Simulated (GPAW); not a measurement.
# 2H-WTe2 monolayer in an electric field

How does 2H-WTe2 monolayer screen a perpendicular field?

Method: GPAW, PAW setups; layer in a repeated cell with vacuum, relaxation of atoms and in-plane cell, in the first sound run; inputs show where later runs differ, in GPAW 26.7.0.

This is a report of a sequence of runs, with most program output left out.

### 1. The starting structure

The cell holds 3 atoms: 2 Te and 1 W. Cell: a = 3.550 Å, b = 3.550 Å, c = 17.984 Å, α = 90.0°, β = 90.0°, γ = 120.0°. Vacuum lies along c.

### 2. Relaxing the atoms

Forces are removed first; all later runs use this geometry.

run.py

```python
import json
import numpy as np
from ase import Atoms
from ase.filters import FrechetCellFilter
from ase.optimize import BFGS
from gpaw import GPAW, PW

slab = Atoms(
    ['Te', 'W', 'Te'],
    positions=[
        [-0.00000, 2.04959, 7.00000],
        [0.00000, 0.00000, 8.99182],
        [-0.00000, 2.04959, 10.98363]],
    cell=[[3.55, 0.0, 0.0], [-1.775, 3.07439, 0.0], [0.0, 0.0, 17.9836]],
    pbc=[True, True, True])

slab.calc = GPAW(mode=PW(600), xc='PBE', kpts={'size': (9, 9, 1), 'gamma': True},
                 occupations={'name': 'fermi-dirac', 'width': 0.05}, nbands='160%',
                 convergence={'density': 1e-05}, maxiter=200,
                 symmetry={'tolerance': 1e-3}, txt='slab.txt')
result = {}
# The in-plane cell is free; stress needs a cell that repeats along all three vectors
path = []
opt = BFGS(FrechetCellFilter(slab, mask=[1, 1, 0, 0, 0, 1]), maxstep=0.2)
opt.attach(lambda: path.append((slab.get_potential_energy(), slab.positions.tolist(), slab.get_forces().tolist())))
result['relaxed'] = bool(opt.run(fmax=0.02, steps=45))
result['path'] = path
result['cell'] = slab.cell.tolist()
print('in-plane lattice', slab.cell.cellpar().round(4)[[0, 1, 5]])
energy = slab.get_potential_energy()
fermi = slab.calc.get_fermi_level()
v = slab.calc.get_electrostatic_potential().mean((0, 1)) - fermi
n = slab.calc.get_pseudo_density().mean((0, 1))
L = slab.cell[2, 2]
z = np.arange(len(v)) * L / len(v)
low, high = slab.positions[:, 2].min(), slab.positions[:, 2].max()
below, above = np.interp([low - 4.8, high + 4.8], z, v)
slopes = [np.interp(x, z, np.gradient(v, z)) for x in (low - 4.8, high + 4.8)]
eps = np.array([[slab.calc.get_eigenvalues(k, s) for k in range(len(slab.calc.get_ibz_k_points()))]
                for s in range(slab.calc.get_number_of_spins())]) - fermi
top, bottom = eps[eps < 0].max(), eps[eps > 0].min()
dipole = slab.get_dipole_moment()[2]
print(f'energy {energy:.4f} eV, Fermi level {fermi:.4f} eV, dipole {dipole:.5f} e A')
print(f'potential 4.8 A off the faces, from the Fermi level: lower {below:.4f} eV, upper {above:.4f} eV')
print(f'slope of the potential there: lower {slopes[0]:.5f}, upper {slopes[1]:.5f} eV/A')
print(f'nearest levels on the mesh: {top:.4f} and {bottom:.4f} eV')
print('magnetic moment', round(slab.get_magnetic_moment(), 3))
result.update(energy=energy, fermi=fermi, dipole=dipole, below=below, above=above, slopes=slopes, edges=[top, bottom],
              z=z.tolist(), v=v.tolist(), n=n.tolist(), positions=slab.positions.tolist(),
              forces=slab.get_forces(apply_constraint=False).tolist(), moments=slab.get_magnetic_moments().tolist())
json.dump(result, open('result.json', 'w'))
```

On the command line:

```console
$ OMP_NUM_THREADS=1 OPENBLAS_NUM_THREADS=1 python run.py
```

Wall time 3.2 min (1 thread of Arm Neoverse V2, shared host); peak memory 0.32 GiB.

Numbers from this step:

```
dipole along the normal                    : -8.74e-5 e·Å
levels nearest the Fermi level on the mesh : -0.5392, 0.5386 eV from the Fermi level
```

The electrostatic potential energy of an electron (without an applied field's), less the Fermi level, planar mean by z:

z (Å), electrostatic potential energy of an electron (without an applied field's), less the Fermi level, planar mean (eV) and a bar from the least value:
```
      0.0        4.2 ##############################
      0.5        4.2 ##############################
      1.0        4.2 ##############################
      1.5        4.2 ##############################
      2.0        4.2 ##############################
      2.5        4.2 ##############################
      3.0        4.2 ##############################
      3.5        4.2 ##############################
      4.0        4.2 ##############################
      4.5        4.1 ##############################
      5.0        4.0 ##############################
      5.5        3.6 #############################
      6.0        1.7 ###########################
      6.5       -4.9 ##################
      7.0      -18.9 
      7.5      -15.5 ####
      8.0       -5.4 ##################
      8.5      -10.2 ###########
      9.0      -18.7 
      9.5       -9.8 ############
     10.0       -5.5 #################
     10.5      -16.0 ####
     11.0      -18.5 #
     11.5       -4.6 ###################
     12.0        1.8 ###########################
     12.5        3.6 #############################
     13.0        4.0 ##############################
     13.5        4.1 ##############################
     14.0        4.1 ##############################
     14.5        4.2 ##############################
     15.0        4.2 ##############################
     15.5        4.2 ##############################
     16.0        4.2 ##############################
     16.5        4.2 ##############################
     17.0        4.2 ##############################
     17.5        4.2 ##############################
```

The pseudo valence density, planar mean oscillates, so the rows of the table below give means over windows of 1 Å about each position, cut where the curve ends. Its maxima inside the range that stand out by 2 % of the span (Å: e/Å³): 6.7: 0.297, 9.1: 1.19, 11.3: 0.297. Its minima: 7.2: 0.108, 10.8: 0.108.

The pseudo valence density, planar mean by z; means over each step:

| z (Å) | pseudo valence density, planar mean (e/Å³) |
| --- | --- |
| 3 | 3.6e-5 |
| 4 | 5.6e-4 |
| 5 | 0.00897 |
| 6 | 0.117 |
| 7 | 0.213 |
| 8 | 0.397 |
| 9 | 0.921 |
| 10 | 0.391 |
| 11 | 0.212 |
| 12 | 0.113 |
| 13 | 0.00847 |
| 14 | 5.3e-4 |
| 15 | 3.5e-5 |

The relaxation lowered the energy of the cell by 0.393 eV (energies extrapolated to zero smearing; the optimiser's log prints free energies). The largest force left on a free atom is 0.0012 eV/Å.

### 3. Plane waves, PBE

The work function is the vacuum plateau of the electrostatic potential less the Fermi level; a dipole layer lets the two faces have plateaus of their own.

This step: GPAW, PAW setups; slab in vacuum (GPAW 26.7.0).

The cell differs from the one that the last finished run ended in (c 17.984 → 17.625 Å).

run.py, as its differences from that of step 2:

```diff
@@ -3,4 +3,2 @@
 from ase import Atoms
-from ase.filters import FrechetCellFilter
-from ase.optimize import BFGS
 from gpaw import GPAW, PW
@@ -10,21 +8,14 @@
     positions=[
-        [-0.00000, 2.04959, 7.00000],
-        [0.00000, 0.00000, 8.99182],
-        [-0.00000, 2.04959, 10.98363]],
-    cell=[[3.55, 0.0, 0.0], [-1.775, 3.07439, 0.0], [0.0, 0.0, 17.9836]],
-    pbc=[True, True, True])
+        [-0.00000, 2.04935, 7.00000],
+        [0.00000, -0.00000, 8.81240],
+        [-0.00000, 2.04935, 10.62479]],
+    cell=[[3.54959, -0.0, 0.0], [-1.7748, 3.07404, 0.0], [0.0, 0.0, 17.6248]],
+    pbc=[True, True, False])
 
-slab.calc = GPAW(mode=PW(600), xc='PBE', kpts={'size': (9, 9, 1), 'gamma': True},
+slab.calc = GPAW(mode=PW(400), xc='PBE', kpts={'size': (9, 9, 1), 'gamma': True},
                  occupations={'name': 'fermi-dirac', 'width': 0.05}, nbands='160%',
                  convergence={'density': 1e-05}, maxiter=200,
+                 poissonsolver={'dipolelayer': 'xy'},
                  symmetry={'tolerance': 1e-3}, txt='slab.txt')
 result = {}
-# The in-plane cell is free; stress needs a cell that repeats along all three vectors
-path = []
-opt = BFGS(FrechetCellFilter(slab, mask=[1, 1, 0, 0, 0, 1]), maxstep=0.2)
-opt.attach(lambda: path.append((slab.get_potential_energy(), slab.positions.tolist(), slab.get_forces().tolist())))
-result['relaxed'] = bool(opt.run(fmax=0.02, steps=45))
-result['path'] = path
-result['cell'] = slab.cell.tolist()
-print('in-plane lattice', slab.cell.cellpar().round(4)[[0, 1, 5]])
 energy = slab.get_potential_energy()
```

Run time: 19 s. Hardware: 1 thread; peak memory 0.18 GiB.

This step gave:

```yaml
dipole_along_the_normal: -5.79e-4 e·Å
levels_nearest_the_fermi_level_on_the_mesh: -0.5392, 0.5385 eV from the Fermi level
upper_work_function: 4.160 eV
lower_work_function: 4.159 eV
upper_ionisation_energy: 4.699 eV
```

Table of electrostatic potential energy of an electron (without an applied field's), less the Fermi level, planar mean by z:

z (Å), electrostatic potential energy of an electron (without an applied field's), less the Fermi level, planar mean (eV) and a bar from the least value:
```
        0        4.2 ##############################
        1        4.2 ##############################
        2        4.2 ##############################
        3        4.2 ##############################
        4        4.1 ##############################
        5        3.9 ##############################
        6        0.2 #########################
        7      -20.9 
        8       -5.4 ###################
        9      -16.9 #####
       10       -7.9 ################
       11      -13.4 #########
       12        2.7 ############################
       13        4.1 ##############################
       14        4.2 ##############################
       15        4.2 ##############################
       16        4.2 ##############################
       17        4.2 ##############################
```

The pseudo valence density, planar mean oscillates, so the rows of the table below give means over windows of 1 Å about each position, cut where the curve ends. Its maxima inside the range that stand out by 2 % of the span (Å: e/Å³): 6.5: 0.296, 8.8: 1.22, 11.1: 0.296. Its minima: 6.9: 0.114, 10.7: 0.114.

Pseudo valence density, planar mean against z; means over each step:

| z (Å) | pseudo valence density, planar mean (e/Å³) |
| --- | --- |
| 3 | 6.0e-5 |
| 4 | 9.4e-4 |
| 5 | 0.0152 |
| 6 | 0.161 |
| 7 | 0.221 |
| 8 | 0.471 |
| 9 | 0.876 |
| 10 | 0.342 |
| 11 | 0.213 |
| 12 | 0.0768 |
| 13 | 0.00539 |
| 14 | 3.3e-4 |
| 15 | 2.1e-5 |

The layer is gapped, so the Fermi level lies somewhere inside the gap, set by smearing and numerics, and these work functions are no property of the material; the band edges below the vacuum level are. The potential is flat to 2.3e-4 eV/Å where it is read, so the vacuum is wide enough.

### 4. Field on

A uniform field along the normal polarises the slab; the atoms stay fixed, so this is the electronic response alone.

run.py, as its differences from that of step 3:

```diff
@@ -4,2 +4,3 @@
 from gpaw import GPAW, PW
+from gpaw.external import ConstantElectricField
 
@@ -18,2 +19,3 @@
                  poissonsolver={'dipolelayer': 'xy'},
+                 external=ConstantElectricField(-0.2, [0, 0, 1]),
                  symmetry={'tolerance': 1e-3}, txt='slab.txt')
```

Wall time 73 s (1 thread); peak memory 0.25 GiB.

This step gave:

* dipole along the normal: -0.07585 e·Å
* potential below the slab, the applied field's own ramp left out: 3.534 eV from the Fermi level
* potential above the slab, the applied field's own ramp left out: 4.792 eV from the Fermi level

Electrostatic potential energy of an electron (without an applied field's), less the Fermi level, planar mean against z:

| z (Å) | electrostatic potential energy of an electron (without an applied field's), less the Fermi level, planar mean (eV) |
| --- | --- |
| 0.0 | 4.16 |
| 0.5 | 3.53 |
| 1.0 | 3.53 |
| 1.5 | 3.53 |
| 2.0 | 3.53 |
| 2.5 | 3.53 |
| 3.0 | 3.53 |
| 3.5 | 3.53 |
| 4.0 | 3.52 |
| 4.5 | 3.48 |
| 5.0 | 3.31 |
| 5.5 | 2.58 |
| 6.0 | -0.317 |
| 6.5 | -10.0 |
| 7.0 | -21.3 |
| 7.5 | -10.9 |
| 8.0 | -5.59 |
| 8.5 | -14.5 |
| 9.0 | -16.9 |
| 9.5 | -6.51 |
| 10.0 | -7.63 |
| 10.5 | -19.7 |
| 11.0 | -13.0 |
| 11.5 | -0.862 |
| 12.0 | 3.31 |
| 12.5 | 4.42 |
| 13.0 | 4.69 |
| 13.5 | 4.77 |
| 14.0 | 4.78 |
| 14.5 | 4.79 |
| 15.0 | 4.79 |
| 15.5 | 4.79 |
| 16.0 | 4.79 |
| 16.5 | 4.79 |
| 17.0 | 4.79 |
| 17.5 | 4.39 |

The dipole is now -0.0759 e Å, against -5.8e-4 in the run without a field.

### 5. In a field

run.py, as its differences from that of step 4:

```diff
@@ -19,3 +19,3 @@
                  poissonsolver={'dipolelayer': 'xy'},
-                 external=ConstantElectricField(-0.2, [0, 0, 1]),
+                 external=ConstantElectricField(-0.1, [0, 0, 1]),
                  symmetry={'tolerance': 1e-3}, txt='slab.txt')
```

Wall time 73 s (1 thread); peak memory 0.25 GiB.

Numbers from this step:

```
dipole along the normal                                         : -0.03792 e·Å
potential below the slab, the applied field's own ramp left out : 3.846 eV from the Fermi level
potential above the slab, the applied field's own ramp left out : 4.475 eV from the Fermi level
```

The electrostatic potential energy of an electron (without an applied field's), less the Fermi level, planar mean by z:

| z (Å) | electrostatic potential energy of an electron (without an applied field's), less the Fermi level, planar mean (eV) |
| --- | --- |
| 0.0 | 4.16 |
| 0.5 | 3.85 |
| 1.0 | 3.85 |
| 1.5 | 3.85 |
| 2.0 | 3.85 |
| 2.5 | 3.85 |
| 3.0 | 3.85 |
| 3.5 | 3.84 |
| 4.0 | 3.83 |
| 4.5 | 3.79 |
| 5.0 | 3.61 |
| 5.5 | 2.87 |
| 6.0 | -0.0558 |
| 6.5 | -9.79 |
| 7.0 | -21.1 |
| 7.5 | -10.7 |
| 8.0 | -5.51 |
| 8.5 | -14.5 |
| 9.0 | -16.9 |
| 9.5 | -6.58 |
| 10.0 | -7.74 |
| 10.5 | -19.9 |
| 11.0 | -13.2 |
| 11.5 | -1.11 |
| 12.0 | 3.03 |
| 12.5 | 4.11 |
| 13.0 | 4.38 |
| 13.5 | 4.45 |
| 14.0 | 4.47 |
| 14.5 | 4.47 |
| 15.0 | 4.47 |
| 15.5 | 4.47 |
| 16.0 | 4.47 |
| 16.5 | 4.47 |
| 17.0 | 4.47 |
| 17.5 | 4.27 |

The dipole is now -0.0379 e Å, against -5.8e-4 in the run without a field.

### 6. Field on

run.py, as its differences from that of step 5:

```diff
@@ -19,3 +19,3 @@
                  poissonsolver={'dipolelayer': 'xy'},
-                 external=ConstantElectricField(-0.1, [0, 0, 1]),
+                 external=ConstantElectricField(-0.05, [0, 0, 1]),
                  symmetry={'tolerance': 1e-3}, txt='slab.txt')
```

Elapsed: 79 s, on 1 thread; peak memory 0.25 GiB.

The electrostatic potential energy of an electron (without an applied field's), less the Fermi level, planar mean by z:

| z (Å) | electrostatic potential energy of an electron (without an applied field's), less the Fermi level, planar mean (eV) |
| --- | --- |
| 0 | 4.16 |
| 1 | 4.00 |
| 2 | 4.00 |
| 3 | 4.00 |
| 4 | 3.99 |
| 5 | 3.76 |
| 6 | 0.0746 |
| 7 | -21.0 |
| 8 | -5.47 |
| 9 | -16.9 |
| 10 | -7.80 |
| 11 | -13.3 |
| 12 | 2.88 |
| 13 | 4.23 |
| 14 | 4.31 |
| 15 | 4.32 |
| 16 | 4.32 |
| 17 | 4.32 |

### 7. Field on

run.py, as its differences from that of step 6:

```diff
@@ -19,3 +19,3 @@
                  poissonsolver={'dipolelayer': 'xy'},
-                 external=ConstantElectricField(-0.05, [0, 0, 1]),
+                 external=ConstantElectricField(0.05, [0, 0, 1]),
                  symmetry={'tolerance': 1e-3}, txt='slab.txt')
```

The job ended after 76 s (1 thread; peak memory 0.25 GiB).

Table of electrostatic potential energy of an electron (without an applied field's), less the Fermi level, planar mean by z:

z (Å), electrostatic potential energy of an electron (without an applied field's), less the Fermi level, planar mean (eV) and a bar from the least value:
```
      0.0        4.2 ##############################
      0.5        4.3 ##############################
      1.0        4.3 ##############################
      1.5        4.3 ##############################
      2.0        4.3 ##############################
      2.5        4.3 ##############################
      3.0        4.3 ##############################
      3.5        4.3 ##############################
      4.0        4.3 ##############################
      4.5        4.3 ##############################
      5.0        4.1 ##############################
      5.5        3.3 #############################
      6.0        0.3 #########################
      6.5       -9.5 ##############
      7.0      -20.9 
      7.5      -10.5 ############
      8.0       -5.4 ##################
      8.5      -14.4 ########
      9.0      -17.0 #####
      9.5       -6.7 #################
     10.0       -7.9 ###############
     10.5      -20.1 #
     11.0      -13.5 #########
     11.5       -1.5 #######################
     12.0        2.6 ############################
     12.5        3.7 #############################
     13.0        3.9 ##############################
     13.5        4.0 ##############################
     14.0        4.0 ##############################
     14.5        4.0 ##############################
     15.0        4.0 ##############################
     15.5        4.0 ##############################
     16.0        4.0 ##############################
     16.5        4.0 ##############################
     17.0        4.0 ##############################
     17.5        4.1 ##############################
```

### 8. Field on

run.py, as its differences from that of step 7:

```diff
@@ -19,3 +19,3 @@
                  poissonsolver={'dipolelayer': 'xy'},
-                 external=ConstantElectricField(0.05, [0, 0, 1]),
+                 external=ConstantElectricField(0.1, [0, 0, 1]),
                  symmetry={'tolerance': 1e-3}, txt='slab.txt')
```

Wall time 73 s (1 thread); peak memory 0.25 GiB.

The electrostatic potential energy of an electron (without an applied field's), less the Fermi level, planar mean by z:

z (Å), electrostatic potential energy of an electron (without an applied field's), less the Fermi level, planar mean (eV) and a bar from the least value:
```
      0.0        4.2 ##############################
      0.5        4.5 ##############################
      1.0        4.5 ##############################
      1.5        4.5 ##############################
      2.0        4.5 ##############################
      2.5        4.5 ##############################
      3.0        4.5 ##############################
      3.5        4.5 ##############################
      4.0        4.5 ##############################
      4.5        4.4 ##############################
      5.0        4.2 ##############################
      5.5        3.4 #############################
      6.0        0.5 #########################
      6.5       -9.4 ##############
      7.0      -20.8 
      7.5      -10.5 ############
      8.0       -5.4 ##################
      8.5      -14.4 ########
      9.0      -17.0 #####
      9.5       -6.7 #################
     10.0       -8.0 ###############
     10.5      -20.2 #
     11.0      -13.6 #########
     11.5       -1.6 #######################
     12.0        2.5 ############################
     12.5        3.5 #############################
     13.0        3.8 #############################
     13.5        3.8 #############################
     14.0        3.8 #############################
     14.5        3.8 #############################
     15.0        3.8 #############################
     15.5        3.8 #############################
     16.0        3.8 #############################
     16.5        3.8 #############################
     17.0        3.8 #############################
     17.5        4.0 #############################
```

The dipole is now 0.0379 e Å, against -5.8e-4 in the run without a field.

(Continued in part 2 of 2.)

[Logs are printed without paths, hosts, clocks, repeated set-up lines and the standing remarks that a program may print on its own settings, such as how far it seeks lower states.]

[Hosts, paths, dates, database ids (printed as entryN), source tags and the programs' standing remarks are cut or masked in the printed files.]
